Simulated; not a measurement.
**RbCuF3 (cubic perovskite) (Pm-3m): Hubbard U and Hund's J by constrained RPA**

How strongly is the local Coulomb interaction screened in RbCuF3 (cubic perovskite) (Pm-3m)?

Program: an electronic-structure code. Level of theory: non-magnetic LDA, then constrained RPA, plane waves, PAW. Results are calculated unless marked as measured.

The structure was built from a prototype and need not be the compound's stable phase.

**1. The starting structure**

It takes space group Pm-3m (No. 221, cubic). The conventional cell has a = 3.980 Å, b = 3.980 Å, c = 3.980 Å, α = 90.00°, β = 90.00°, γ = 90.00°. Nearest to Rb lie 12 F at 2.81 Å. Cu has 6 F at 1.99 Å nearest. Nearest to F lie 2 Cu at 1.99 Å and 4 Rb at 2.81 Å. Farther neighbours and most contacts between anions are not listed.

The structure was relaxed with LDA. The structure type comes from a generator and need not be one that this composition takes. The structure was generated from a model, not taken from a measurement. The runs that relaxed it are not among those shown. The program's search for lower electronic states was switched off, so nothing shows that the state found is the lowest. The default PAW set here is soft_2. Its files were made with PBE.

**2. LDA bands and orbital weights**

This step: DFT, LDA, plane waves, PAW.

input.yaml

```yaml
crystal:
  lattice:
    - [0.0, -3.97978796, 0.0]
    - [0.0, 0.0, 3.97978796]
    - [-3.97978796, 0.0, 0.0]
  atoms:
    - { symbol: Rb, position: [0.0, 0.0, 0.0] }
    - { symbol: Cu, position: [0.5, 0.5, 0.5] }
    - { symbol: F, position: [0.5, 0.5, 0.0] }
    - { symbol: F, position: [0.5, 0.0, 0.5] }
    - { symbol: F, position: [0.0, 0.5, 0.5] }
kpoints:
  mp_grid: { grid: [6, 6, 6] }
  band_path:
    path:
      - [[0.0, 0.0, 0.0], [0.0, 0.5, 0.0], [0.5, 0.5, 0.0], [0.0, 0.0, 0.0], [0.5, 0.5, 0.5], [0.0, 0.5, 0.0]]
      - [[0.5, 0.5, 0.5], [0.5, 0.5, 0.0]]
    npoints: 10
hamiltonian:
  xc: lda
scf:
  occupations: { method: gaussian, width: 0.08 }
  n_extra_bands: 19
  max_iter: 150
  lower_state_search: "off"
output:
  eigenvalues: true
  forces: true
  stress: true
  fatbands: true
  write_density: true
  write_potential: true
  elf: true
  volumetric_format: npy
```

Run with:

```sh
dft run input.yaml --threads 4 --pin off --max-ram 9216MiB --backend cpu --events-out ev --progress --plain --runs-dir out
```

Numbers of over 12 decimals in the logs are rounded to 6 here.

What it wrote:

```text
scf.n_extra_bands = 19 over 25 filled bands (N_el = 49.0): the run solves 44 bands
Engine: dft, aarch64-unknown-linux-gnu
Pseudopotentials: kind: paw
Pseudopotential: Rb, paw, valence charge 9, recommended cutoff 420 eV (normal), Rb.paw
Pseudopotential: Cu, paw, valence charge 19, recommended cutoff 420 eV (normal), Cu.paw
Pseudopotential: F, paw, valence charge 7, recommended cutoff 420 eV (normal), F.paw
Functional definition: SPW92
  exchange = slater_x
  correlation = pw_c
Crystal: 5 atoms, lattice volume = 63.035 Å³
Basis set: ecut = 420 eV, 1237 PW (Γ)
Bands: 44, of which v1, the nominal top of the filled ones, is band 25 counted from 1 (24 counted from 0)
Symmetry: 48 space group operations
Space group: Pm-3m (ITA 221), of the structure as read, at distance tolerance 4.0e-5 Å
k-points: 20 of 216
Non-local potential: Rb, projectors of the file, l = 0: 3, l = 1: 2, l = 2: 2
Non-local potential: Cu, projectors of the file, l = 0: 3, l = 1: 2, l = 2: 3, l = 3: 1
Non-local potential: F, projectors of the file, l = 0: 2, l = 1: 2, l = 2: 1
PAW form: soft (Blöchl's): semilocal exchange-correlation on the pseudo side does not see the compensation charge
PAW frozen core: Rb, regenerated for the run's functional, and the local potential with it (the file was generated under x = pbe(κ = 0.804, μ = 0.219515), c = pbe(β = 0.066725))
PAW frozen core: Cu, regenerated for the run's functional, and the local potential with it (the file was generated under x = pbe(κ = 0.804, μ = 0.219515), c = pbe(β = 0.066725))
PAW frozen core: F, regenerated for the run's functional, and the local potential with it (the file was generated under x = pbe(κ = 0.804, μ = 0.219515), c = pbe(β = 0.066725))
PAW one-centre angular grid: Rb, 110 points (default); XC on 64 Gauss nodes
PAW one-centre angular grid: Cu, 590 points (default); XC on 64 Gauss nodes
PAW one-centre angular grid: F, 110 points (default); XC on 64 Gauss nodes
Initial density: superposition of atomic densities (neutral atoms: chi_scale 0, normalization atom), corrected by the library's trained network
Initial wavefunctions: pseudopotential atomic-orbital guess
Functional: x = slater, c = lda
SCF iter   1: F=—  HF=-12110.007978 eV  |F-HF|=—  |Δ(HF+E_count)|=         —  Δρ=2.25e-2  dr2=2.09e-1  ethr=1.77e-3  ⟨swp⟩=6.1  Hψ=4146  notcnv=0  defer=161
preconditioner: auto → LDOS  [metal: Δε(μ)=0.010 eV  Ē_g=22.479 eV  σ=0.080 eV  W_gap=0.07  n_scr=18 (ndim 8)  ℏωp=29.9 eV  f_vac=0.030  D(μ)=4.02/eV (n_scr^D=32)  β→1.0]
SCF iter   2: F=—  HF=-12110.068699 eV  |F-HF|=—  |Δ(HF+E_count)|=   6.07e-2  Δρ=3.16e-2  dr2=3.19e-1  ethr=4.26e-4  ⟨swp⟩=2.0  Hψ=1663  notcnv=0  defer=255
SCF iter   3: F=—  HF=-12109.950969 eV  |F-HF|=—  |Δ(HF+E_count)|=   1.18e-1  Δρ=8.65e-3  dr2=2.37e-2  ethr=4.26e-4  ⟨swp⟩=2.2  Hψ=1292  notcnv=0  defer=253
SCF iter   4: F=—  HF=-12109.943373 eV  |F-HF|=—  |Δ(HF+E_count)|=   7.60e-3  Δρ=3.15e-3  dr2=4.35e-3  ethr=4.85e-5  ⟨swp⟩=2.0  Hψ=1166  notcnv=0  defer=247
SCF iter   5: F=—  HF=-12109.942925 eV  |F-HF|=—  |Δ(HF+E_count)|=   4.48e-4  Δρ=2.46e-3  dr2=2.66e-3  ethr=8.87e-6  ⟨swp⟩=1.0  Hψ=627  notcnv=0  defer=247
SCF iter   6: F=—  HF=-12109.942362 eV  |F-HF|=—  |Δ(HF+E_count)|=   5.63e-4  Δρ=4.90e-4  dr2=9.62e-5  ethr=5.44e-6  ⟨swp⟩=2.0  Hψ=736  notcnv=0  defer=247
SCF iter   7: F=—  HF=-12109.942339 eV  |F-HF|=—  |Δ(HF+E_count)|=   2.33e-5  Δρ=6.07e-5  dr2=5.29e-7  ethr=1.96e-7  ⟨swp⟩=2.4  Hψ=1099  notcnv=0  defer=247
SCF iter   8: F=-12109.942340 eV  HF=-12109.942340 eV  |F-HF|=3.29e-8  |Δ(HF+E_count)|=   6.96e-7  Δρ=1.62e-5  dr2=4.55e-8  ethr=2.04e-10  ⟨swp⟩=15.7  Hψ=6893  notcnv=0
SCF 1 converged in 8 iterations: F = -12109.942340 eV  dr2 = 4.55e-8
  greatest PAW one-centre occupation: 1.000 electrons in one spin orbital (limit 2), on the Cu atom at site 1 (counted from 0), in its partial waves of l = 0
NSCF: frozen V_eff on 62 k-points
SCF converged after 8 iterations
Free energy (F): -12109.942340 eV
Harris-Foulkes:  -12109.942340 eV  (|F-HF|=3.29e-8)
Internal energy: -12109.929413 eV  (E = F + TS)
E sigma→0 (E₀):  -12109.935876 eV
Entropy (-TS):   -0.012927 eV (-2.585 meV/atom)
Fermi energy:    7.255070 eV
--- Per-component energies (eV) ---
  E_band       = -609.940090
  E_kinetic    = 1107.260203
  E_local      = -7774.430247  (includes V_loc(G=0)·N_el)
  E_nonlocal   = 802.964303
  E_hartree    = 3250.722730
  E_xc         = -451.980191
  E_vxc        = -554.606255  (∫ρ·V_xc dr)
  E_paw        = -4679.388423  (= ΣΔE_a)
  E_vpaw       = -692.573555  (= ΣTr[D̂ρ^β])
  E_aug_tail   = 0.006539  (compensation charges beyond the density's cutoff)
  E_ewald      = -4366.145001
  E_core_change = 1.060674  (= ΣΔE_core)
  E_smearing   = -0.012927  (= −TS)
  E_closure    = 0.000000  (closes the sum)
  Σ components = -12109.942340   (vs F -12109.942340, Δ=0.00e0)
--- Forces (eV/Å), atoms counted from 1 ---
  atom   1  Rb    -0.00000000    -0.00000000    -0.00000000
  atom   2  Cu    -0.00000000     0.00000000     0.00000000
  atom   3  F     -0.00000000     0.00000000     0.00000000
  atom   4  F     -0.00000000     0.00000000    -0.00000000
  atom   5  F     -0.00000000     0.00000000    -0.00000000
  max |Σ_I F_I| component: 2.13e-28 eV/Å
--- Stress (GPa, compression-positive) ---
       -0.019092       0.000000      -0.000000
        0.000000      -0.019092       0.000000
       -0.000000       0.000000      -0.019092
  P = ⅓ Tr σ = -0.0191 GPa (-0.191 kbar)
--- Band table (eV; the first three rows and the last of 20) ---
  k-point 0: bands = [... 21 lower, 5.1697, 5.1697, 5.5430, 5.5430, 10.9454, 14.2928, 14.2928, 16.8042, ... 15 higher]
  k-point 1: bands = [... 21 lower, 5.3933, 5.3933, 5.5435, 5.9377, 11.5037, 14.5761, 14.7161, 16.9884, ... 15 higher]
  k-point 2: bands = [... 21 lower, 5.5444, 5.7255, 5.7255, 6.4274, 12.8484, 15.1848, 15.2343, 17.6368, ... 15 higher]
  k-point 19: bands = [... 21 lower, 6.1345, 6.1345, 7.8244, 7.8244, 14.5218, 14.5218, 14.5218, 17.4569, ... 15 higher]
```

The job ended after 4 s (4 threads of Arm Neoverse V1, shared host; peak memory 0.39 GiB).

The column dr2 measures how far the density is from self-consistency, as an energy; F and HF (Harris–Foulkes) agree once it is small.

This step gave:

```yaml
pressure: -0.01909 GPa
```

Electronic bands along the path, in eV, zero at the Fermi level:

```
    point  band 22  band 23  band 24  band 25  band 26
        Γ    -2.09    -2.09    -1.71    -1.71     3.69
  halfway    -1.71    -1.68    -1.68    -1.04     4.86
        X    -1.71    -1.39    -1.39    -0.65     6.79
  halfway    -1.40    -1.38    -1.33    -0.04     7.13
        M    -1.41    -1.31    -1.21     0.57     7.49
  halfway    -1.68    -1.54    -1.42    -0.51     5.71
        Γ    -2.09    -2.09    -1.71    -1.71     3.69
  halfway    -1.49    -1.49    -0.52    -0.52     6.26
        R    -1.12    -1.12     0.57     0.57     7.27
  halfway    -1.32    -1.28    -0.55     0.10     7.28
        X    -1.71    -1.39    -1.39    -0.65     6.79
jump to R    -1.12    -1.12     0.57     0.57     7.27
  halfway    -1.27    -1.17    -0.28     0.57     7.40
        M    -1.41    -1.31    -1.21     0.57     7.49
```

Of the projections kept (Cu 3d, F 2p), the largest for each band there; the rest of the weight can lie on other orbitals:

```
point     band 22     band 23     band 24     band 25    band 26
    Γ  Cu 3d 1.00  Cu 3d 1.00  Cu 3d 0.96  Cu 3d 0.96          -
    X  Cu 3d 0.96  Cu 3d 0.77  Cu 3d 0.77  Cu 3d 0.74  F 2p 0.14
    M  Cu 3d 0.79  Cu 3d 0.87  Cu 3d 0.80  Cu 3d 0.61  F 2p 0.16
    Γ  Cu 3d 1.00  Cu 3d 1.00  Cu 3d 0.96  Cu 3d 0.96          -
    R  Cu 3d 0.75  Cu 3d 0.75  Cu 3d 0.61  Cu 3d 0.61          -
    X  Cu 3d 0.96  Cu 3d 0.77  Cu 3d 0.77  Cu 3d 0.74  F 2p 0.14
```

ELF in the ac plane at fractional y = 0.500, with atoms of Cu and F within 0.2 Å of it. It is the smooth field of the valence electrons, not physical close to the nuclei.

Ten even steps from '_' (0.00) to '@' (0.88), each cell a mean:
```
______--##@@%%##%%%%**::____
______..==##%%%%%%##--______
::..____..--======::..____::
##++::____..........__..--**
@@%%++......::::::....::##%%
##%%##::..::++##++::..==%%%%
++##%%--..--%%@@##::..==%%##
##%%##--..--**%%++::..==%%%%
@@%%**::..::----::....--##@@
##**--..__..........__..==##
--::..__..::----::..____..--
______..--**##%%##++::______
______::**%%%%##%%%%++..____
______--##@@##++##@@##::____
```
Columns run along a (4.0 Å), rows up along c (4.0 Å). Atoms in or near the plane, at fractional coordinates: Cu at (0.50, 0.50), F at (0.50, 0.00), F at (0.00, 0.50).

Electrostatic potential energy in the ac plane at fractional y = 0.500, with atoms of Cu and F within 0.2 Å of it. With pseudopotentials it is smooth inside the atoms' cores, unlike the true potential.

Ten even steps from '_' (-46 eV) to '@' (12 eV), each cell a mean:
```
@@@@@@@@@@++::..::##@@@@@@@@
@@@@@@@@@@%%++==++@@@@@@@@@@
@@@@@@@@@@@@%%%%%%@@@@@@@@@@
@@@@@@@@@@%%######%%@@@@@@@@
**##@@@@%%++--::--**%%@@@@##
..--##%%**::______--##%%++::
....++%%++..______::##%%==..
..::**%%**::______--##%%++::
==++%%@@##==::..::++%%@@%%++
@@@@@@@@@@##**++**%%@@@@@@@@
@@@@@@@@@@@@%%%%%%@@@@@@@@@@
@@@@@@@@@@%%**++##@@@@@@@@@@
@@@@@@@@@@++::..--##@@@@@@@@
@@@@@@@@@@==......**@@@@@@@@
```
Columns run along a (4.0 Å; values clipped at the 3rd and 97th percentile), rows up along c (4.0 Å). Atoms in or near the plane, at fractional coordinates: Cu at (0.50, 0.50), F at (0.50, 0.00), F at (0.00, 0.50).

**3. Constrained RPA: Cu d, bands v5 to v1, 4×4×4 mesh, medium accuracy**

Constrained RPA screens the interaction with every transition except those inside the target bands, which a later many-body model would treat itself.

This step: constrained RPA on LDA, plane waves, PAW.

input.yaml, the sections that differ from step 2:

```yaml
kpoints:
  mp_grid: { grid: [6, 6, 6] }
output:
  crpa:
    kmesh: [4, 4, 4]
    target_bands: [v5, v1]
    projections: [{ species: Cu, l: d, shell: 3 }]
  local_orbitals:
    kmesh: [8, 8, 8]
    orbitals: [{ species: Cu, l: d, shell: 3 }]
    window: { bands: [v5, v1] }
    seedname: lo
# crystal, hamiltonian, scf: as in step 2
```

What it wrote:

```text
[...]
Crystal: 5 atoms, lattice volume = 63.035 Å³
Basis set: ecut = 420 eV, 1237 PW (Γ)
Bands: 44, of which v1, the nominal top of the filled ones, is band 25 counted from 1 (24 counted from 0)
Symmetry: 48 space group operations
[...]
k-points: 20 of 216
[...]
SCF iter   1: F=—  HF=-12110.007980 eV  |F-HF|=—  |Δ(HF+E_count)|=         —  Δρ=2.25e-2  dr2=2.09e-1  ethr=1.77e-3  ⟨swp⟩=6.1  Hψ=4146  notcnv=0  defer=161
[...]
SCF iter   8: F=-12109.942340 eV  HF=-12109.942340 eV  |F-HF|=3.27e-8  |Δ(HF+E_count)|=   6.97e-7  Δρ=1.62e-5  dr2=4.55e-8  ethr=2.04e-10  ⟨swp⟩=10.2  Hψ=4338  notcnv=0
SCF 1 converged in 8 iterations: F = -12109.942340 eV  dr2 = 4.55e-8
[...]
NSCF: frozen V_eff on 38 k-points
[...]
cRPA screening: q 1/64
cRPA screening: q 2/64
cRPA screening: q 8/64 (q-point 3)
cRPA screening: q 11/64 (q-point 6)
cRPA screening: q 23/64 (q-point 7)
cRPA screening: q 35/64 (q-point 11)
cRPA screening: q 38/64 (q-point 22)
cRPA screening: q 46/64 (q-point 23)
cRPA screening: q 58/64 (q-point 27)
cRPA screening: q 64/64 (q-point 43)
SCF converged after 8 iterations
Free energy (F): -12109.942340 eV
[...]
Internal energy: -12109.929413 eV  (E = F + TS)
E sigma→0 (E₀):  -12109.935876 eV
Entropy (-TS):   -0.012927 eV (-2.585 meV/atom)
Fermi energy:    7.255071 eV
[...]
--- Band table (eV; the first three rows and the last of 20) ---
  k-point 0: bands = [... 21 lower, 5.1697, 5.1697, 5.5430, 5.5430, 10.9454, 14.2928, 14.2928, 16.8042, ... 15 higher]
  k-point 1: bands = [... 21 lower, 5.3933, 5.3933, 5.5435, 5.9377, 11.5037, 14.5761, 14.7161, 16.9884, ... 15 higher]
  k-point 2: bands = [... 21 lower, 5.5444, 5.7255, 5.7255, 6.4274, 12.8484, 15.1848, 15.2343, 17.6368, ... 15 higher]
  k-point 19: bands = [... 21 lower, 6.1345, 6.1345, 7.8244, 7.8244, 14.5218, 14.5218, 14.5218, 17.4569, ... 15 higher]
--- cRPA (band scheme, projected local orbitals): target bands 21..25 (1-based), 5 Wannier function(s), 4×4×4 mesh, 50 bands' worth read of 55 solved, ecut_chi 136.0 eV, v(q+G=0) probe_charge, pair densities all_electron ---
  bands read: the sum over 50 bands ends inside a degenerate multiplet in 1 slot, whose members it reads at an even weight; the widest, k=42: bands 49 to 51 (counted from 1) at 2/3 each
  χ-basis size per q: N_G = 208..251
  window electrons = 9.0000, filled by tetrahedron_uncorrected; constrained ε̄⁻¹(q = 0, 0) head = 0.403396; min gauge Gram eig = 0.6104
  Kanamori averages over each shell's own Wannier functions (sites counted from 0, functions from 1):
    Site 1, 3D, 5 of 5 d orbitals (Wannier functions 1, 2, 3, 4, 5; wannier90's mr 1, 2, 3, 4, 5):
      screened: U = 7.9847 eV, U' = 6.7458 eV, J = 0.6053 eV
      screened d-shell averages: U_bar = F0 = 6.9936 eV, J_bar = 0.8531 eV
      screened, to within: U = 2.2e-2 eV, U' = 2.2e-2 eV, J = 9.4e-4 eV
      screened d-shell averages, to within: U_bar = 2.0e-2 eV, J_bar = 1.4e-3 eV
      bare: V = 22.2760 eV, V' = 20.7482 eV, J = 0.7293 eV
      bare d-shell averages: V_bar = F0 = 21.0537 eV, J_bar = 1.0348 eV
  Hermiticity witness max|P − P†| over intra, direct and exchange elements: 1.42e-14 eV (screened), 3.55e-15 eV (bare)
  Reality witness max|Im| over intra, direct and exchange elements: 4.31e-19 eV (screened), 3.76e-19 eV (bare)
```

Elapsed: 78 s, on 4 threads; peak memory 0.58 GiB.

This step gave:

| Property | Result |
| --- | --- |
| U | 7.985 eV |
| U prime (inter-orbital) | 6.746 eV |
| J | 0.6053 eV |
| bare V | 22.28 eV |
| bare J | 0.7293 eV |
| stated bound on U | 0.02131 eV |
| U over bare V | 0.3584 |
| electrons in the window | 9.000 |
| head of the constrained inverse dielectric matrix | 0.4034 |
| least eigenvalue of the projection's overlap | 0.6104 |
| target functions | 5 |
| bands in the sums | 50 |
| r.m.s. miss of the model bands | 5.36e-4 eV |
| width of the target bands | 2.655 eV |
| weight of the projected orbitals in the window | 0.8046 |

On the Cu d shell, screening brings the on-site interaction from 22.3 eV down to U = 7.98 eV.

Kanamori averages over each shell's functions. Crpa shells, by row:

```
site  element  shell  orbitals  U (eV)  U' (eV)  J (eV)  bare V (eV)  bare V' (eV)  bare J (eV)  bound on U (eV)
   2       Cu     3D         5   7.985    6.746  0.6053        22.28         20.75       0.7293          0.02131
```

Density-density elements U_iijj, eV. U matrix, by row:

```
   orbital  Cu2 dz2  Cu2 dxz  Cu2 dyz  Cu2 dx2-y2  Cu2 dxy
   Cu2 dz2    7.773    6.973    6.973       6.312    6.451
   Cu2 dxz    6.973    8.126    6.784       6.625    6.784
   Cu2 dyz    6.973    6.784    8.126       6.625    6.784
Cu2 dx2-y2    6.312    6.625    6.625       7.773    7.147
   Cu2 dxy    6.451    6.784    6.784       7.147    8.126
```

Exchange elements U_ijji, eV. J matrix, by row:

```
   orbital  Cu2 dz2  Cu2 dxz  Cu2 dyz  Cu2 dx2-y2  Cu2 dxy
   Cu2 dz2        -    0.477    0.477       0.731    0.719
   Cu2 dxz    0.477        -    0.658       0.639    0.658
   Cu2 dyz    0.477    0.658        -       0.639    0.658
Cu2 dx2-y2    0.731    0.639    0.639           -    0.397
   Cu2 dxy    0.719    0.658    0.658       0.397        -
```

Projected local orbitals of the target window. The electronic bands at the labelled points (eV, zero at the Fermi level; # counts the bands kept):

```
    point     #2     #3     #4     #5
        Γ  -2.09  -2.09  -1.71  -1.71
  halfway  -1.71  -1.68  -1.68  -1.04
        X  -1.71  -1.39  -1.39  -0.65
  halfway  -1.40  -1.38  -1.33  -0.04
        M  -1.41  -1.31  -1.21   0.57
  halfway  -1.68  -1.54  -1.42  -0.51
        Γ  -2.09  -2.09  -1.71  -1.71
  halfway  -1.49  -1.49  -0.52  -0.52
        R  -1.12  -1.12   0.57   0.57
  halfway  -1.32  -1.28  -0.55   0.10
        X  -1.71  -1.39  -1.39  -0.65
jump to R  -1.12  -1.12   0.57   0.57
  halfway  -1.27  -1.17  -0.28   0.57
        M  -1.41  -1.31  -1.21   0.57
```

The same for Kohn-Sham, solved directly:

```
point     #2     #3     #4     #5
    Γ  -2.09  -2.09  -1.71  -1.71
    X  -1.71  -1.39  -1.39  -0.65
    M  -1.41  -1.31  -1.21   0.57
    Γ  -2.09  -2.09  -1.71  -1.71
    R  -1.12  -1.12   0.57   0.57
    X  -1.71  -1.39  -1.39  -0.65
    R  -1.12  -1.12   0.57   0.57
    M  -1.41  -1.31  -1.21   0.57
```

The first set of electronic bands as a text plot (rows in eV):

```
    0.5 |             ***                    *****        *******
    0.4 |                *                        *
    0.3 |            *                      *    * *
    0.2 |           *                                      *
    0.1 |                 *                *      * *
    0.0 |                                            *      *
   -0.1 |                  **            **
   -0.3 |          *                               *  *      *
   -0.4 |         *
   -0.5 |                    *          *              *
   -0.6 |        *                                  *   *
   -0.7 |      **                                        *
   -0.8 |     *               *        *                      *
   -0.9 |    *                                       *
   -1.0 |   *                                                  *
   -1.1 |                      *     **     *******   *   *****
   -1.3 |           ******                 **     ***       ** **
   -1.4 |  *   ***************           **        *******    ***
   -1.5 |     *   ** **  **** * *   *   *           *  *
   -1.6 | *  *      *      *** *** *   **            *
   -1.7 |*********           **  **    *                **
   -1.8 |          *          **     **               *
   -1.9 |  *      *            **   *                  *
   -2.0 |*********              ****                    **
         Γ      X      M          Γ            R        X|R     M
```

Onsite levels, by row:

```
   orbital  level less Fermi level (eV)
   Cu2 dz2                      -0.6259
   Cu2 dxz                         -1.5
   Cu2 dyz                         -1.5
Cu2 dx2-y2                      -0.6259
   Cu2 dxy                         -1.5
```

Largest distinct elements between sites. Hoppings, by row:

```
      from          to     cell  distance (Å)   t (eV)
   Cu2 dz2     Cu2 dz2   0 -1 0          3.98  -0.3734
Cu2 dx2-y2  Cu2 dx2-y2    1 0 0          3.98    -0.28
Cu2 dx2-y2     Cu2 dz2   -1 0 0          3.98  -0.1617
   Cu2 dxy     Cu2 dxy   0 0 -1          3.98  -0.1053
   Cu2 dz2     Cu2 dz2    0 0 1          3.98  -0.0934
Cu2 dx2-y2  Cu2 dx2-y2  -1 0 -1         5.628   0.0387
   Cu2 dz2     Cu2 dz2    0 2 0          7.96  -0.0328
   Cu2 dyz     Cu2 dyz   1 -1 0         5.628  -0.0272
   Cu2 dz2     Cu2 dz2   0 1 -1         5.628   0.0257
Cu2 dx2-y2  Cu2 dx2-y2    2 0 0          7.96  -0.0246
   Cu2 dz2  Cu2 dx2-y2  0 -1 -1         5.628  -0.0225
   Cu2 dxy     Cu2 dz2    1 0 1         5.628  -0.0145
```

(Part 1 of 2 ends here.)

[Paths, hosts, dates, memory and timing lines, banners, echoed tables and standing remarks are left out of the program output.]

[Logs are printed without paths, hosts, clocks, repeated set-up lines and the standing remarks that a program may print on its own settings, such as how far it seeks lower states.]

[Runs of the session that timed out or met a known fault of the program may be left out.]

[Hosts, paths, dates, database ids (printed as entryN), source tags and the programs' standing remarks are cut or masked in the printed files.]
